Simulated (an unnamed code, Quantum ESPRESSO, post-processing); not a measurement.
Computed results, one entry a study.

```json
{"subject": "1 layers of Li in Pt(111), on the host's sites: ballistic transmission", "lattice_ang": [[2.8072, 0.0, 0.0], [1.4036, 2.4311, 0.0], [0.0, 0.0, 48.824]], "atoms": [["Pt", 0.0, 0.0, 0.0], ["Pt", 0.3333, 0.3333, 0.0469], ["Pt", 0.6667, 0.6667, 0.0939], ["Pt", 0.0, 0.0, 0.1408], ["Pt", 0.3333, 0.3333, 0.1878], ["Pt", 0.6667, 0.6667, 0.2347], ["Pt", 0.0, 0.0, 0.2817], ["Pt", 0.3333, 0.3333, 0.3286], ["Pt", 0.6667, 0.6667, 0.3756], ["Li", 0.0, 0.0, 0.4296], ["Pt", 0.3333, 0.3333, 0.4836], ["Pt", 0.6667, 0.6667, 0.5305], ["Pt", 0.0, 0.0, 0.5775], ["Pt", 0.3333, 0.3333, 0.6244], ["Pt", 0.6667, 0.6667, 0.6714], ["Pt", 0.0, 0.0, 0.7183], ["Pt", 0.3333, 0.3333, 0.7653], ["Pt", 0.6667, 0.6667, 0.8122], ["Pt", 0.0, 0.0, 0.8592], ["Pt", 0.3333, 0.3333, 0.9061], ["Pt", 0.6667, 0.6667, 0.9531]], "method": "plane-wave DFT, PBE, GBRV ultrasoft pseudopotentials (and 3 further levels or steps)", "program": "Quantum ESPRESSO 7.5, the unnamed code and post-processing", "settings_of_one_run": "cutoff 40 Ry, smearing, Marzari-Vanderbilt smearing, smearing width 0.01 Ry, SCF threshold 1.00e-7 Ry, gbrv-pbe-1.5 potentials, 10×10×1 k-mesh, mpi ranks 8, pools 4, omp threads 1, 1 layers", "notes": "The program’s warnings: large negative density. The mean rests on 10 distinct points, the heaviest weighing 0.19, and the mesh was not tested, so even the second digit is unsure. The geometry is as built, not relaxed, and the leads are short. Spin-orbit coupling is left out; depending on the atoms that carry the levels of interest, it can split and shift them by tenths of an eV to an eV or more.", "results": {"conductance_from_t_at_the_fermi_level_a_cell": "0.164 G₀", "conductance_per_area": "187 S/μm²", "lead_channels_per_spin": "2.14", "the_same_conductance_by_dft": "0.164 G₀"}}
```

Wall times in the study that this comes from, which may hold more runs than are used here (PBE, LiPt20, 21 atoms), on shared hosts:

| program | run | k-mesh | cutoff | hardware | wall time |
| --- | --- | --- | --- | --- | --- |
| unnamed code | SCF and transmission | 10×10×1 | 420 eV | 8 threads of Arm Neoverse N1 | 25 s |

Each time is that of one step. Some steps read the files of earlier runs, which need not all be listed here.

[Logs are printed without paths, hosts, clocks, repeated set-up lines and the standing remarks that a program may print on its own settings, such as how far it seeks lower states.]

[Hosts, paths, dates, database ids (printed as entryN), source tags and the programs' standing remarks are cut or masked in the printed files.]

[Maps of the electrostatic potential energy from the unnamed code leave out the sawtooth potential of an applied field or a dipole correction, so their vacuum need not be flat; planar profiles and work functions include it.]
